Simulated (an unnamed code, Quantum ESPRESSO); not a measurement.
# Thickness dependence of 1T-CdCl2, part 6 of 7

Wanted: polarisability and band edges of 1T-CdCl2, layer by layer.

Quantum ESPRESSO 7.5; plane-wave DFT, LDA, GBRV ultrasoft pseudopotentials; geometry by the unnamed code with PAW datasets.

So far. Step 13 (Potential by pp.x, 2 layers): The slope in the vacuum is 0.100 eV/Å for an applied 0.10 V/Å, as it should be. Step 14 (Bands along a path, 2 layers: no field): Along this path the valence top lies at Γ and the conduction bottom at Γ. The valence levels at Γ and M lie only 0.04 eV apart, so strain, functional or spin-orbit coupling can change their order.

### Step 16. Geometry from the unnamed code, 3 layers

Level of this step: plane-wave DFT, PBE-D3(BJ), unnamed-code PAW (unnamed code).

System of this step: 1T-CdCl2, 3 layers, AA stacking. The cell holds 9 atoms: 6 Cl and 3 Cd. Its edges and angles: a = 3.910 Å, b = 3.910 Å, c = 28.967 Å, α = 90.0°, β = 90.0°, γ = 120.0°. It derives from CdCl2. Vacuum lies along c.

input.yaml reads:

```yaml
crystal:
  lattice:
    - [3.91, 0.0, 0.0]
    - [-1.955, 3.3861593288, 0.0]
    - [0.0, 0.0, 28.966563146]
  atoms:
    - { symbol: Cl, position: [0.6666666667, 0.3333333333, 0.2934417852] }
    - { symbol: Cd, position: [0.0, 0.0, 0.3243197042] }
    - { symbol: Cl, position: [0.3333333333, 0.6666666667, 0.3551976232] }
    - { symbol: Cl, position: [0.6666666667, 0.3333333333, 0.469122081] }
    - { symbol: Cd, position: [0.0, 0.0, 0.5] }
    - { symbol: Cl, position: [0.3333333333, 0.6666666667, 0.530877919] }
    - { symbol: Cl, position: [0.6666666667, 0.3333333333, 0.6448023768] }
    - { symbol: Cd, position: [0.0, 0.0, 0.6756802958] }
    - { symbol: Cl, position: [0.3333333333, 0.6666666667, 0.7065582148] }
kpoints:
  mp_grid: { grid: [6, 6, 1] }
hamiltonian:
  xc: pbe
  dispersion: d3bj
scf:
  occupations: { method: fermi_dirac, width: 0.05 }
  convergence: { dr2_threshold: 1.0e-08 }
efield:
  axis: 3
  dipole_correction: true
  ramp_position: 0.97
  ramp_width: 0.04
relax:
  f_tol: 0.01
  cell: { fix: [c, alpha, beta] }
output:
  write_potential: true
  write_density: true
  volumetric_format: npy
```

On the command line:

```console
$ dft run input.yaml --threads 4 --pin off --max-ram 8192MiB --backend cpu --events-out ev --progress --plain --runs-dir out
```

Numbers of over 12 decimals in the logs are rounded to 6 here.

The program printed:

```text
[...]
Crystal: 9 atoms, lattice volume = 383.514 Å³
Basis set: ecut = 420 eV, 7609 PW (Γ), exchange–correlation on 54×54×400 points (8 copies of the dense FFT grid, shifted against one another)
Bands: 62, of which v1, the nominal top of the filled ones, is band 51 counted from 1 (50 counted from 0)
Symmetry: 6 space group operations
k-points: 7 of 36 (time reversal used)
[...]
SCF iter   1: F=—  HF=-31246.453109 eV  |F-HF|=—  |Δ(HF+E_count)|=         —  Δρ=1.32e-3  dr2=9.86e-3  ethr=1.77e-3  p=0.000 e·Å  D=1.55e-4 V/Å  ΔV_dip=-0.00 eV  dr2_dipole=1.07e-9  V_vac-E_F(+/−)=5.12/5.12 eV  ⟨swp⟩=10.0  Hψ=2142  notcnv=0  defer=6
[...]
SCF iter   7: F=-31246.455469 eV  HF=-31246.455469 eV  |F-HF|=1.16e-10  |Δ(HF+E_count)|=   1.95e-7  Δρ=1.02e-6  dr2=6.66e-9  ethr=9.80e-12  p=0.000 e·Å  D=6.48e-8 V/Å  ΔV_dip=-0.00 eV  dr2_dipole=3.33e-14  V_vac-E_F(+/−)=4.91/4.91 eV  ⟨swp⟩=7.3  Hψ=3059  notcnv=0
SCF 1 converged in 7 iterations: F = -31246.455469 eV  dr2 = 6.66e-9
[...]
relax step   1: F+E_penalty+E_count = -31246.45546943 eV  Δ(F+E_penalty+E_count) = +0.000e0 eV  max|allowed force component| = 3.968e0 eV/Å  Δτ_max = 0.0000 Å  P = +12.028 GPa  Ω = 383.514 Å³  fix = [c, alpha, beta]  reactions: c +8.435 GPa  (7 SCF iters, accepted)
Crystal: 9 atoms, lattice volume = 401.313 Å³
Basis set: ecut = 420 eV, 7897 PW (Γ), exchange–correlation on 54×54×400 points (8 copies of the dense FFT grid, shifted against one another)
[...]
SCF iter   8: F=-31250.611161 eV  HF=-31250.611161 eV  |F-HF|=3.02e-10  |Δ(HF+E_count)|=   1.51e-8  Δρ=3.29e-7  dr2=3.95e-10  ethr=9.80e-12  p=-0.000 e·Å  D=-1.56e-8 V/Å  ΔV_dip=0.00 eV  dr2_dipole=2.69e-15  V_vac-E_F(+/−)=5.59/5.59 eV  ⟨swp⟩=8.0  Hψ=2559  notcnv=0
SCF 2 converged in 8 iterations: F = -31250.611161 eV  dr2 = 3.95e-10
relax step   2: F+E_penalty+E_count = -31250.61116138 eV  Δ(F+E_penalty+E_count) = -4.156e0 eV  max|allowed force component| = 1.770e0 eV/Å  Δτ_max = 0.1948 Å  P = +4.127 GPa  Ω = 401.313 Å³  energy of the carried Pulay correction = -1.958e-3 eV  fix = [c, alpha, beta]  reactions: c +4.490 GPa  (8 SCF iters, accepted)
Crystal: 9 atoms, lattice volume = 395.826 Å³
Basis set: ecut = 420 eV, 7801 PW (Γ), exchange–correlation on 54×54×400 points (8 copies of the dense FFT grid, shifted against one another)
[...]
SCF iter   8: F=-31251.795648 eV  HF=-31251.795648 eV  |F-HF|=3.49e-10  |Δ(HF+E_count)|=   1.11e-8  Δρ=6.71e-7  dr2=1.59e-9  ethr=9.80e-12  p=0.000 e·Å  D=5.21e-8 V/Å  ΔV_dip=-0.00 eV  dr2_dipole=4.50e-15  V_vac-E_F(+/−)=5.89/5.89 eV  ⟨swp⟩=8.7  Hψ=2591  notcnv=0
SCF 3 converged in 8 iterations: F = -31251.795648 eV  dr2 = 1.59e-9
relax step   3: F+E_penalty+E_count = -31251.79564766 eV  Δ(F+E_penalty+E_count) = -1.184e0 eV  max|allowed force component| = 6.475e-1 eV/Å  Δτ_max = 0.1948 Å  P = +1.299 GPa  Ω = 395.826 Å³  energy of the carried Pulay correction = -1.364e-3 eV  fix = [c, alpha, beta]  reactions: c +2.363 GPa  (8 SCF iters, accepted)
[... from here on, the SCF cycles and remarks between the steps are left out ...]
relax step   4: F+E_penalty+E_count = -31251.98064861 eV  Δ(F+E_penalty+E_count) = -1.850e-1 eV  max|allowed force component| = 1.838e-1 eV/Å  Δτ_max = 0.1910 Å  P = +0.354 GPa  Ω = 390.662 Å³  energy of the carried Pulay correction = -7.970e-4 eV  fix = [c, alpha, beta]  reactions: c +1.265 GPa  (8 SCF iters, accepted)
relax step   5: F+E_penalty+E_count = -31252.05685600 eV  Δ(F+E_penalty+E_count) = -7.621e-2 eV  max|allowed force component| = 6.774e-2 eV/Å  Δτ_max = 0.1938 Å  P = +0.018 GPa  Ω = 387.843 Å³  energy of the carried Pulay correction = -4.844e-4 eV  fix = [c, alpha, beta]  reactions: c +0.741 GPa  (8 SCF iters, accepted)
relax step   6: F+E_penalty+E_count = -31252.11774430 eV  Δ(F+E_penalty+E_count) = -6.089e-2 eV  max|allowed force component| = 5.917e-2 eV/Å  Δτ_max = 0.2000 Å  P = +0.172 GPa  Ω = 378.908 Å³  energy of the carried Pulay correction = +5.214e-4 eV  fix = [c, alpha, beta]  reactions: c +0.565 GPa  (8 SCF iters, accepted)
relax step   7: F+E_penalty+E_count = -31252.14496118 eV  Δ(F+E_penalty+E_count) = -2.722e-2 eV  max|allowed force component| = 2.920e-2 eV/Å  Δτ_max = 0.1927 Å  P = +0.154 GPa  Ω = 373.049 Å³  energy of the carried Pulay correction = +1.194e-3 eV  fix = [c, alpha, beta]  reactions: c +0.266 GPa  (8 SCF iters, accepted)
relax step   8: F+E_penalty+E_count = -31252.15215415 eV  Δ(F+E_penalty+E_count) = -7.193e-3 eV  max|allowed force component| = 1.377e-2 eV/Å  Δτ_max = 0.1384 Å  P = +0.071 GPa  Ω = 371.585 Å³  energy of the carried Pulay correction = +1.364e-3 eV  fix = [c, alpha, beta]  reactions: c +0.069 GPa  (8 SCF iters, accepted)
relax step   9: F+E_penalty+E_count = -31252.15280509 eV  Δ(F+E_penalty+E_count) = -6.509e-4 eV  max|allowed force component| = 1.110e-2 eV/Å  Δτ_max = 0.0579 Å  P = +0.013 GPa  Ω = 371.942 Å³  energy of the carried Pulay correction = +1.322e-3 eV  fix = [c, alpha, beta]  reactions: c +0.002 GPa  (7 SCF iters, accepted)
relax step  10: F+E_penalty+E_count = -31252.15284642 eV  Δ(F+E_penalty+E_count) = -4.133e-5 eV  max|allowed force component| = 1.485e-2 eV/Å  Δτ_max = 0.0228 Å  P = +0.002 GPa  Ω = 372.582 Å³  energy of the carried Pulay correction = +1.248e-3 eV  fix = [c, alpha, beta]  reactions: c +0.013 GPa  (6 SCF iters, accepted)
relax step  11: F+E_penalty+E_count = -31252.15296925 eV  Δ(F+E_penalty+E_count) = -1.228e-4 eV  max|allowed force component| = 5.151e-4 eV/Å  Δτ_max = 0.0065 Å  P = -0.003 GPa  Ω = 372.232 Å³  energy of the carried Pulay correction = +1.289e-3 eV  fix = [c, alpha, beta]  reactions: c -0.007 GPa  (5 SCF iters, accepted)
[...]
SCF iter   4: F=-31252.151809 eV  HF=-31252.151809 eV  |F-HF|=2.95e-10  |Δ(HF+E_count)|=   2.18e-8  Δρ=4.25e-7  dr2=2.22e-10  ethr=9.80e-12  p=-0.000 e·Å  D=-2.10e-7 V/Å  ΔV_dip=0.00 eV  dr2_dipole=4.48e-12  V_vac-E_F(+/−)=6.06/6.06 eV  ⟨swp⟩=33.9  Hψ=3180  notcnv=0
SCF 12 converged in 4 iterations: F = -31252.151809 eV  dr2 = 2.22e-10
relax step  12: F+E_penalty+E_count = -31252.15180859 eV  Δ(F+E_penalty+E_count) = +1.161e-3 eV  max|allowed force component| = 5.693e-4 eV/Å  Δτ_max = 0.0000 Å  P = -0.005 GPa  Ω = 372.232 Å³  fix = [c, alpha, beta]  reactions: c -0.009 GPa  stress off target by 3.04e-3 GPa on what of the cell is left free  SCF on the basis re-selected at this cell (its energy is not comparable with the rows above)  (4 SCF iters)
[...]
SCF converged after 4 iterations
Free energy (F): -31252.151809 eV
[...]
Internal energy: -31252.151809 eV  (E = F + TS)
E sigma→0 (E₀):  -31252.151809 eV
Fermi energy:    1.034923 eV
Dipole field:    D = 0.000002 V/Å  (p = 0.000004 e·Å, saw-weighted, corrected)
Work function:   Φ+ = 6.0552 eV   Φ− = 6.0553 eV
[...]
--- Forces (eV/Å), atoms counted from 1 ---
  atom   1  Cl     0.00000000     0.00000000    -0.00003895
  atom   2  Cd    -0.00000000    -0.00000000     0.00005472
  atom   3  Cl     0.00000000    -0.00000000     0.00032828
  atom   4  Cl    -0.00000000     0.00000000     0.00004969
  atom   5  Cd    -0.00000000     0.00000000     0.00022920
  atom   6  Cl     0.00000000    -0.00000000     0.00040192
  atom   7  Cl     0.00000000     0.00000000    -0.00056932
  atom   8  Cd     0.00000000     0.00000000    -0.00028212
  atom   9  Cl     0.00000000    -0.00000000    -0.00017353
  max |Σ_I F_I| component: 1.14e-7 eV/Å
--- Stress (GPa, compression-positive) ---
       -0.003036       0.000000      -0.000000
        0.000000      -0.003036      -0.000000
       -0.000000      -0.000000      -0.008979
  P = ⅓ Tr σ = -0.0050 GPa (-0.050 kbar)
--- Band table (eV; the first three rows and the last of 7) ---
  k-point 0: bands = [... 47 lower, -0.9202, -0.9202, -0.8898, -0.8898, 2.7905, 3.1220, 3.5221, 5.3569, ... 7 higher]
  k-point 1: bands = [... 47 lower, -1.0154, -1.0057, -0.9472, -0.9028, 3.5306, 3.6901, 3.8814, 6.1064, ... 7 higher]
  k-point 2: bands = [... 47 lower, -1.0646, -0.9755, -0.9739, -0.9096, 3.9109, 4.0728, 4.2355, 6.0846, ... 7 higher]
  k-point 6: bands = [... 47 lower, -1.1919, -1.1919, -0.9897, -0.9897, 4.3058, 4.4383, 4.5666, 7.3985, ... 7 higher]
--- Relaxed structure (11 steps of the walk, 11 accepted, 1 SCFs on fresh bases) ---
[...]
cell:  # Å, volume = 372.2318 Å³
    - [3.852059, 0, 0]
    - [-1.926029, 3.335981, 0]
    - [0, 0, 28.966563146]
  atoms:
    - { symbol: Cl, position: [0.666667, 0.333333, 0.247354] }
    - { symbol: Cd, position: [-4.240454224882105e-18, -8.480908449764212e-18, 0.297530] }
    - { symbol: Cl, position: [0.333333, 0.666667, 0.347424] }
    - { symbol: Cl, position: [0.666667, 0.333333, 0.450083] }
    - { symbol: Cd, position: [0, 0, 0.499971] }
    - { symbol: Cl, position: [0.333333, 0.666667, 0.549862] }
    - { symbol: Cl, position: [0.666667, 0.333333, 0.652602] }
    - { symbol: Cd, position: [4.245032050682061e-18, 8.490064101364121e-18, 0.702499] }
    - { symbol: Cl, position: [0.333333, 0.666667, 0.752676] }
```

Wall time 39 s (4 threads of Arm Neoverse V2, shared host); peak memory 0.81 GiB.

Relaxation path:

```csv
step,energy less that of the first step (eV),largest force component (eV/Å),pressure (GPa),volume (Å³)
1,0.0000,3.9678,12.03,383.51
2,-4.1557,1.7704,4.13,401.31
3,-5.3402,0.6475,1.30,395.83
4,-5.5252,0.1838,0.35,390.66
5,-5.6014,0.0677,0.02,387.84
6,-5.6623,0.0592,0.17,378.91
7,-5.6895,0.0292,0.15,373.05
8,-5.6967,0.0138,0.07,371.58
9,-5.6973,0.0111,0.01,371.94
10,-5.6974,0.0149,0.00,372.58
11,-5.6975,0.0005,0.00,372.23
12*,-5.6963,0.0006,-0.01,372.23
```

Relaxation steps marked * repeat the geometry before them on a plane-wave basis chosen anew for their cell, so energy and pressure can jump there.

Forces are held to the 6 operations that the run works with; a distortion that breaks them can't arise in this run.

```csv
cell as run,before,after,change
a (Å),3.910,3.852,-1.5 %
b (Å),3.910,3.852,-1.5 %
```

The atoms that moved most (Å, along periodic axes as changes of fractional coordinates times the final cell, across vacuum about the mean position):

```csv
atom,dx,dy,dz,length
Cl9,0.000,0.000,1.336,1.336
Cl1,0.000,0.000,-1.335,1.335
Cd8,0.000,0.000,0.777,0.777
Cd2,0.000,0.000,-0.776,0.776
Cl4,0.000,0.000,-0.552,0.552
Cl6,0.000,0.000,0.550,0.550
Cl7,0.000,0.000,0.226,0.226
Cl3,0.000,0.000,-0.225,0.225
```

Numbers from this step:

* free energy: -31252.1518 eV
* Fermi energy: 1.035 eV
* gap by band count: 3.680 eV
* dipole along the normal: 3.86e-6 e·Å
* vacuum level at the upper face over a Fermi level inside the gap: 6.055 eV
* vacuum level at the lower face over a Fermi level inside the gap: 6.055 eV

### Step 17. Self-consistent run, 3 layers: no field

Level of this step: plane-wave DFT, LDA, GBRV ultrasoft pseudopotentials (Quantum ESPRESSO 7.5).

n3.f0.in reads:

```
&control
  prefix = 'n3.f0'
  outdir = './out'
  pseudo_dir = './pseudo'
  calculation = 'scf'
  tprnfor = .true.
  tefield = .true.
  dipfield = .true.
/
&system
  ibrav = 0
  nat = 9
  ntyp = 2
  ecutwfc = 40
  ecutrho = 200
  occupations = 'smearing'
  smearing = 'fd'
  degauss = 0.004
  edir = 3
  emaxpos = 0.97
  eopreg = 0.04
  eamp = 0.0
  nbnd = 43
/
&electrons
  conv_thr = 1e-09
  mixing_beta = 0.4
  electron_maxstep = 120
  mixing_mode = 'plain'
/
ATOMIC_SPECIES
  Cl  35.4500  cl_lda_v1.4.uspp.F.UPF
  Cd  112.4140  cd_lda_v1.uspp.F.UPF
CELL_PARAMETERS angstrom
  3.85205899958615 0.00000000000000 -0.00000000000000
  -1.92602949979307 3.33598095051807 -0.00000000000000
  -0.00000000000000 -0.00000000000000 28.96656314600000
ATOMIC_POSITIONS crystal
  Cl  0.666666666667 0.333333333333 0.247354149693
  Cd  -0.000000000000 -0.000000000000 0.297530252842
  Cl  0.333333333333 0.666666666667 0.347423993486
  Cl  0.666666666667 0.333333333333 0.450082558053
  Cd  -0.000000000000 -0.000000000000 0.499971095756
  Cl  0.333333333333 0.666666666667 0.549861637626
  Cl  0.666666666667 0.333333333333 0.652601862248
  Cd  0.000000000000 0.000000000000 0.702498667984
  Cl  0.333333333333 0.666666666667 0.752675782311
K_POINTS automatic
  6 6 1 0 0 0
```

On the command line:

```console
$ OMP_NUM_THREADS=1 mpirun -n 4 pw.x -nk 2 -in n3.f0.in > n3.f0.out
```

The program printed:

```text
[banner, memory and clock lines left out]
Program PWSCF v.7.5 starts
[...]
number of electrons       =        78.00
     number of Kohn-Sham states=           43
     kinetic-energy cutoff     =      40.0000  Ry
     charge density cutoff     =     200.0000  Ry
[...]
number of k points=    20  Fermi-Dirac smearing, width (Ry)=  0.0040
[...]
Dense  grid:   120343 G-vectors     FFT dimensions: (  36,  36, 250)
[...]
negative rho (up, down):  1.546E-01 0.000E+00
[...]
Starting wfcs are   51 randomized atomic wfcs
[...]
negative rho (up, down):  1.528E-01 0.000E+00
[...]
estimated scf accuracy    <       0.11266203 Ry
[...]
negative rho (up, down):  1.517E-01 0.000E+00
[...]
estimated scf accuracy    <       0.01759747 Ry
[...]
negative rho (up, down):  1.506E-01 0.000E+00
[...]
estimated scf accuracy    <       0.00444753 Ry
[...]
negative rho (up, down):  1.504E-01 0.000E+00
[...]
estimated scf accuracy    <       0.00041381 Ry
[...]
negative rho (up, down):  1.504E-01 0.000E+00
[...]
estimated scf accuracy    <       0.00008203 Ry
[...]
negative rho (up, down):  1.504E-01 0.000E+00
[...]
estimated scf accuracy    <       0.00000829 Ry
[...]
negative rho (up, down):  1.504E-01 0.000E+00
[...]
estimated scf accuracy    <       0.00000459 Ry
[...]
negative rho (up, down):  1.504E-01 0.000E+00
[...]
estimated scf accuracy    <       0.00000005 Ry
[...]
negative rho (up, down):  1.504E-01 0.000E+00
[...]
estimated scf accuracy    <       0.00000010 Ry
[...]
negative rho (up, down):  1.504E-01 0.000E+00
[...]
Total length         52.5493 bohr
[...]
estimated scf accuracy    <          9.1E-09 Ry
[...]
negative rho (up, down):  1.504E-01 0.000E+00
[...]
Computed dipole along edir(3) :
        Dipole                0.0001 Ry au,          0.0001 Debye
        Dipole field          0.0000 Ry au,
        Potential amp.       -0.0000 Ry
        Total length         52.5493 bohr
[...]
the Fermi energy is    -0.1434 ev
!    total energy              =    -543.96374937 Ry
     estimated scf accuracy    <          2.6E-10 Ry
     smearing contrib. (-TS)   =      -0.00000000 Ry
     internal energy E=F+TS    =    -543.96374937 Ry
[...]
one-electron contribution =   -2742.53201198 Ry
     hartree contribution      =    1407.88682665 Ry
     xc contribution           =    -173.22722722 Ry
     ewald contribution        =     963.90866318 Ry
     electric field correction =       0.00000000 Ry
     convergence has been achieved in  11 iterations
     negative rho (up, down):  1.504E-01 0.000E+00
[...]
Total force =     0.037060     Total SCF correction =     0.000052
[...]
```

Numbers from this step:

```
free energy                          : -7401.0038 eV
Fermi energy                         : -0.1434 eV
dipole along the normal              : 2.08e-5 e·Å
valence top, on the run's zero       : -1.592 eV
conduction bottom, on the run's zero : 1.745 eV
gap by band count                    : 3.337 eV
```

### Step 18. Electrostatic potential, 3 layers

n3.f0.pot.in reads:

```
&inputpp
  prefix = 'n3.f0'
  outdir = './out'
  filplot = 'n3.f0.pot.dat'
  plot_num = 11
/
```

On the command line:

```console
$ OMP_NUM_THREADS=1 mpirun -n 4 pp.x -in n3.f0.pot.in > n3.f0.pot.out
```

This step gave:

```
slope of the potential above                                          : -1.26e-4 eV/Å
upper vacuum line continued to the top atoms, over the valence top    : 8.129 eV
slope of the potential below                                          : -5.73e-5 eV/Å
lower vacuum line continued to the bottom atoms, over the valence top : 8.128 eV
vacuum level at the upper face over the valence top of the mesh       : 8.128 eV
vacuum level at the lower face over the valence top of the mesh       : 8.129 eV
```

### Step 19. Self-consistent run, 3 layers: field 0.1 V/Å

n3.f1.in is the input of step 17 with these lines changed:

```diff
@@ -1,3 +1,3 @@
 &control
-  prefix = 'n3.f0'
+  prefix = 'n3.f1'
   outdir = './out'
@@ -21,3 +21,3 @@
   eopreg = 0.04
-  eamp = 0.0
+  eamp = 0.00194469
   nbnd = 43
@@ -29,2 +29,3 @@
   mixing_mode = 'plain'
+  startingpot = 'file'
 /
```

On the command line:

```console
$ cp -r out/n3.f0.save out/n3.f1.save
$ OMP_NUM_THREADS=1 mpirun -n 4 pw.x -nk 2 -in n3.f1.in > n3.f1.out
```

The program printed:

```text
[banner, memory and clock lines left out]
Program PWSCF v.7.5 starts
[...]
number of electrons       =        78.00
     number of Kohn-Sham states=           43
     kinetic-energy cutoff     =      40.0000  Ry
     charge density cutoff     =     200.0000  Ry
[...]
number of k points=    20  Fermi-Dirac smearing, width (Ry)=  0.0040
[...]
Dense  grid:   120343 G-vectors     FFT dimensions: (  36,  36, 250)
[...]
The initial density is read from file :
[...]
negative rho (up, down):  1.504E-01 0.000E+00
[...]
Starting wfcs are   51 randomized atomic wfcs
[...]
negative rho (up, down):  1.505E-01 0.000E+00
[...]
estimated scf accuracy    <       0.00497205 Ry
[...]
negative rho (up, down):  1.505E-01 0.000E+00
[...]
estimated scf accuracy    <       0.00381371 Ry
[...]
negative rho (up, down):  1.505E-01 0.000E+00
[...]
estimated scf accuracy    <       0.00002608 Ry
[...]
negative rho (up, down):  1.504E-01 0.000E+00
[...]
estimated scf accuracy    <       0.00000255 Ry
[...]
negative rho (up, down):  1.504E-01 0.000E+00
[...]
estimated scf accuracy    <       0.00000019 Ry
[...]
negative rho (up, down):  1.504E-01 0.000E+00
[...]
estimated scf accuracy    <       0.00000005 Ry
[...]
negative rho (up, down):  1.504E-01 0.000E+00
[...]
estimated scf accuracy    <       0.00000001 Ry
[...]
negative rho (up, down):  1.504E-01 0.000E+00
[...]
Computed dipole along edir(3) :
        Dipole                0.1620 Ry au,          0.4117 Debye
        Dipole field          0.0008 Ry au,
        E field amplitude [Ha a.u.]:  1.9447E-03
        Potential amp.        0.1192 Ry
        Total length         52.5493 bohr
[...]
the Fermi energy is     0.4906 ev
!    total energy              =    -543.96406444 Ry
     estimated scf accuracy    <          8.8E-10 Ry
     smearing contrib. (-TS)   =      -0.00000000 Ry
     internal energy E=F+TS    =    -543.96406444 Ry
[...]
one-electron contribution =   -2742.53112071 Ry
     hartree contribution      =    1407.88604351 Ry
     xc contribution           =    -173.22715172 Ry
     ewald contribution        =     963.90866318 Ry
     electric field correction =      -0.00049870 Ry
     convergence has been achieved in   8 iterations
     negative rho (up, down):  1.504E-01 0.000E+00
[...]
Total force =     0.037236     Total SCF correction =     0.000068
[...]
```

Numbers from this step:

| Quantity | Value |
| --- | --- |
| free energy | -7401.0081 eV |
| Fermi energy | 0.4906 eV |
| dipole along the normal | 0.08571 e·Å |
| valence top, on the run's zero | -1.419 eV |
| conduction bottom, on the run's zero | 1.715 eV |
| gap by band count | 3.134 eV |

### Step 20. Electrostatic potential, 3 layers

n3.f1.pot.in reads:

```
&inputpp
  prefix = 'n3.f1'
  outdir = './out'
  filplot = 'n3.f1.pot.dat'
  plot_num = 11
/
```

On the command line:

```console
$ OMP_NUM_THREADS=1 mpirun -n 4 pp.x -in n3.f1.pot.in > n3.f1.pot.out
```

This step gave:

| Quantity | Value |
| --- | --- |
| slope of the potential above | 0.09987 eV/Å |
| upper vacuum line continued to the top atoms, over the valence top | 8.101 eV |
| slope of the potential below | 0.09994 eV/Å |
| lower vacuum line continued to the bottom atoms, over the valence top | 7.844 eV |

The slope in the vacuum is 0.100 eV/Å for an applied 0.10 V/Å, as it should be.

[end of part 6 of 7]

[Logs are printed without paths, hosts, clocks, repeated set-up lines and the standing remarks that a program may print on its own settings, such as how far it seeks lower states.]

[Hosts, paths, dates, database ids (printed as entryN), source tags and the programs' standing remarks are cut or masked in the printed files.]

[Maps of the electrostatic potential energy from the unnamed code leave out the sawtooth potential of an applied field or a dipole correction, so their vacuum need not be flat; planar profiles and work functions include it.]
